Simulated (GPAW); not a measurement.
Records of electronic-structure calculations.

```json
{"subject": "Screening of a field by Ti2NO2 MXene monolayer", "lattice_ang": [[2.9636, 0.0, 0.0], [-1.4818, 2.5666, 0.0], [0.0, 0.0, 20.4773]], "atoms": [["O", 0.3333, 0.6667, 0.3907], ["Ti", 0.6667, 0.3333, 0.4378], ["N", 0.0, 0.0, 0.5], ["Ti", 0.3333, 0.6667, 0.5622], ["O", 0.6667, 0.3333, 0.6093]], "method": "GPAW, PAW setups; slab in vacuum (and 2 further levels or steps)", "program": "GPAW 26.7.0", "settings_of_one_run": "mode pw, cutoff 500 eV, PBE, k mesh (12, 12), fermi-dirac smearing, smearing width 0.05 eV, nbands 160, dipole on, probe 5.8 Å, vac 8 Å", "cost": "9 runs, 18 min in all on 1 thread of AMD EPYC 9B14 (Zen 4), shared host (the runs of this entry)", "notes": "This run has no spin polarisation, although Ti can carry a moment. The cell holds an odd number of electrons, so without spin polarisation it must come out metallic and without a moment, whatever its true state. The layer’s cell and atoms come from the relaxation; spin-orbit coupling and temperature are left out.", "results": {"work_function_both_faces": "5.83 eV", "dipole_along_the_normal": "-1.8e-4 e Å", "induced_dipole_per_field": "0.232 e Å per V/Å", "out_of_plane_polarisability_per_area_alpha_eps_0_a": "5.52 Å"}}
```

[Logs are printed without paths, hosts, clocks, repeated set-up lines and the standing remarks that a program may print on its own settings, such as how far it seeks lower states.]

[Hosts, paths, dates, database ids (printed as entryN), source tags and the programs' standing remarks are cut or masked in the printed files.]
